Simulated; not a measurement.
# Lattice dynamics of LaH3 (model cell, started as ReO3 type), part 3 of 3

Aim: the vibrations of LaH3 (model cell, started as ReO3 type), their spectra, and whether the structure is stable.

DFT PBE, scalar-relativistic, plane waves, PAW.

So far. Step 3 (Relaxing to small forces for the phonons): The forces vanish by symmetry and the pressure is -0.004 GPa, within the tolerances set. The cell now holds 24.82 Å³/atom. Step 4 (Zone-centre response): Before it was imposed, the acoustic sum rule was missed by 1.1e-4 eV/Å² and the charge sum rule by 5.5e-5 e. Small misses are needed for a sound result but don't prove that mesh and cutoff are converged. The relaxed cell has a = 4.631 Å (conventional setting).

The structure was built from a prototype and need not be the compound's stable phase.

## 5. Response at finite wavevector (continued)

Interpolated from a 4×4×4 q mesh, with the LO-TO term (at Γ the limit along the path; where Γ stands inside the path, tables give the limit on arrival). Phonon branches along the path, in cm⁻¹:

| point | branch 1 | branch 2 | branch 3 | branch 4 | branch 9 | branch 10 | branch 11 | branch 12 |
| --- | --- | --- | --- | --- | --- | --- | --- | --- |
| Γ | -254 | -254 | -254 | 0 | 321 | 1140 | 1140 | 1384 |
| halfway | -204 | -204 | -190 | -20 | 403 | 1140 | 1140 | 1429 |
| X | -200 | -200 | -93 | -28 | 456 | 1139 | 1139 | 1470 |
| halfway | -44 | -36 | 36 | 106 | 533 | 1139 | 1281 | 1482 |
| M | -40 | 92 | 92 | 137 | 582 | 1139 | 1341 | 1505 |
| halfway | -163 | -29 | 49 | 79 | 481 | 1140 | 1254 | 1448 |
| Γ | -254 | -254 | -254 | 0 | 321 | 1140 | 1140 | 1384 |
| halfway | -149 | 13 | 13 | 88 | 494 | 1254 | 1254 | 1466 |
| R | 121 | 121 | 121 | 130 | 550 | 1341 | 1341 | 1534 |
| halfway | -89 | 14 | 84 | 87 | 534 | 1254 | 1296 | 1496 |
| X | -200 | -200 | -93 | -28 | 456 | 1139 | 1139 | 1470 |
| jump to R | 121 | 121 | 121 | 130 | 550 | 1341 | 1341 | 1534 |
| halfway | 83 | 91 | 91 | 133 | 566 | 1271 | 1341 | 1517 |
| M | -40 | 92 | 92 | 137 | 582 | 1139 | 1341 | 1505 |

Tetrahedra on a 16×16×16 mesh, mean over bins of 20 cm-1. Interpolated from a 4×4×4 q mesh. Table of phonon density of states by wavenumber; read off at these points:

```csv
wavenumber (cm⁻¹),phonon density of states (1/cm⁻¹/cell)
-250,6.3e-4
-190,0.00763
-130,0.00812
-70,0.00823
-10,0.0101
50,0.0208
90,0.0384
110,0.0376
170,0.00992
250,0.00852
310,0.00755
370,0.00738
430,0.00686
490,0.00888
550,0.0110
610,0
670,0
730,0
790,0
850,0
910,0
970,0
1030,0
1110,0
1150,0.0217
1170,0.0103
1230,0.00736
1290,0.0081
1330,0.0106
1350,2.8e-4
1410,0.00248
1470,0.0130
1530,0.00197
```

The partial phonon density of states has structure finer than the step of the table below, so its rows give means over 50 cm⁻¹, whole bins alone (the curve runs from -264 to 1589 cm⁻¹). Peaks (cm⁻¹: height): H 132.0: 0.0113, 236.9: 0.00977, 306.8: 0.00965, 539.9: 0.0106, 1157.6: 0.0157, 1204.3: 0.0103, 1484.0: 0.0125; La 97.0: 0.0297.

Phonopy on the run's constants, 13x13x13 mesh, Gaussian sigma 13.2 cm-1. Interpolated from a 4×4×4 q mesh. Partial phonon density of states against wavenumber; means over each step; values in 1/cm⁻¹/cell:

```
wavenumber (cm⁻¹)        H       La
             -200  0.00582   5.8e-6
             -150  0.00794   5.7e-5
             -100  0.00862   3.1e-4
              -50  0.00504  0.00394
                0  0.00155  0.00746
               50  0.00555   0.0168
              100  0.00993   0.0242
              150  0.00946  0.00492
              200  0.00750  0.00109
              250  0.00846   5.2e-4
              300  0.00796   1.5e-4
              350  0.00829   6.1e-5
              400  0.00687   6.0e-5
              450  0.00749   9.6e-5
              500  0.00916   1.0e-4
              550  0.00853   3.8e-5
              600   8.5e-4   1.2e-6
              650        0        0
              700        0        0
              750        0        0
              800        0        0
              850        0        0
              900        0        0
              950        0        0
             1000        0        0
             1050        0        0
             1100   8.7e-4   4.2e-6
             1150   0.0115   7.3e-5
             1200  0.00841   4.2e-5
             1250  0.00712   2.0e-5
             1300  0.00833   1.1e-5
             1350  0.00370   1.5e-6
             1400  0.00193   1.3e-5
             1450  0.00722   2.0e-5
             1500  0.00970   1.1e-5
             1550  0.00103        0
```

Symmetry leaves 10 wavevectors to solve. The lowest mode among them, the acoustic zeros apart, lies at Γ and is imaginary, 254.3i cm⁻¹, so the energy falls along it.

## 6. Another isotope

An isotope changes the mass and not the force constants, so no new electronic calculation is needed; the shifts show which modes move this element.

The same force constants with the mass of H changed from 1.008 to 2.014 u (phonopy, no LO-TO term). Both lists are sorted by frequency; levels can cross, so a row need not hold one and the same mode. Modes under 3 cm⁻¹ are left out. Isotope shifts, by row, the first 40 of 45 rows:

```csv
q,rank,natural mass (cm⁻¹),changed mass (cm⁻¹)
0 0 0,1,-254.3,-179.9
0 0 0,2,-254.3,-179.9
0 0 0,3,-254.3,-179.9
0 0 0,7,46.31,33
0 0 0,8,46.31,33
0 0 0,9,46.31,33
0 0 0,10,1140,809.4
0 0 0,11,1140,809.4
0 0 0,12,1140,809.4
0 0 0.25,1,-204.2,-144.5
0 0 0.25,2,-204.2,-144.5
0 0 0.25,3,-189.5,-134
0 0 0.25,4,-20.21,-20.13
0 0 0.25,5,-20.21,-20.13
0 0 0.25,6,79.09,77.34
0 0 0.25,7,224.7,159
0 0 0.25,8,224.7,159
0 0 0.25,9,403.2,291.1
0 0 0.25,10,1140,809.1
0 0 0.25,11,1140,809.1
0 0 0.25,12,1429,1013
0 0 -0.5,1,-200.2,-141.8
0 0 -0.5,2,-200.2,-141.8
0 0 -0.5,3,-92.74,-65.6
0 0 -0.5,4,-28.21,-28.09
0 0 -0.5,5,-28.21,-28.09
0 0 -0.5,6,104.9,101.9
0 0 -0.5,7,338.6,239.5
0 0 -0.5,8,338.6,239.5
0 0 -0.5,9,456.5,332.4
0 0 -0.5,10,1139,808.9
0 0 -0.5,11,1139,808.9
0 0 -0.5,12,1470,1040
0 0.25 0.25,1,-163.3,-116
0 0.25 0.25,2,-29.14,-29.04
0 0.25 0.25,3,49.23,42.75
0 0.25 0.25,4,79.02,74.88
0 0.25 0.25,5,154.4,111.5
0 0.25 0.25,6,157.7,124.7
0 0.25 0.25,7,201,149.2
```

A mode of this element alone would shift by -29.26 %. The highest zone-centre frequency without the field goes from 1140.2 to 809.4 cm⁻¹ (-29.0 %).

## 7. Outcome

```
space group after relaxation (within 0.01 Å)            : Pm-3m
volume per atom                                         : 24.8 Å³
gap on the k-mesh                                       : 2.20 eV
highest optical mode at the zone centre (no LO-TO term) : 1140 cm⁻¹
top of the zone-centre spectrum with the field          : 1384 cm⁻¹
lowest optical zone-centre mode                         : -254 cm⁻¹
mean high-frequency dielectric constant                 : 3.12
largest Born charge (third of the trace)                : 3.21 e
lowest mode on the q mesh (acoustic modes at Γ apart)   : -254 cm⁻¹
highest frequency on the path or at a solved wavevector : 1534 cm⁻¹
imaginary modes on the 4×4×4 q mesh                     : yes
```

In words: Modes are clearly imaginary (beyond 10i cm⁻¹) at 8 of the 10 irreducible wavevectors, most at Γ (254.3i cm⁻¹), so this structure is not a minimum of the energy. Without the field, the optical modes at Γ span -254 to 1140 cm⁻¹ (negative means imaginary). The highest mode in this list at Γ, 1140.2 cm⁻¹, is mostly motion of H (99 % of the kinetic energy). With the macroscopic field of the longitudinal modes the top of the zone-centre spectrum lies at 1384 cm⁻¹, against 1140 cm⁻¹ without it. Among the real modes, the strongest infrared line is at 1140 cm⁻¹. Spin-orbit coupling is left out, which can matter for the heavy elements here. The starting cell was built on a prototype and not taken from a measurement, so the phase need not exist. These are harmonic frequencies at zero temperature: anharmonic shifts, linewidths and thermal expansion are left out.

The run (DFPT phonons, PBE, LaH3, 4 atoms, k-mesh 8×8×8, cutoff 420 eV, q-mesh 4×4×4) took 3.6 min on 4 threads of Arm Neoverse V2, shared host.

[Logs are printed without paths, hosts, clocks, repeated set-up lines and the standing remarks that a program may print on its own settings, such as how far it seeks lower states.]

[Hosts, paths, dates, database ids (printed as entryN), source tags and the programs' standing remarks are cut or masked in the printed files.]
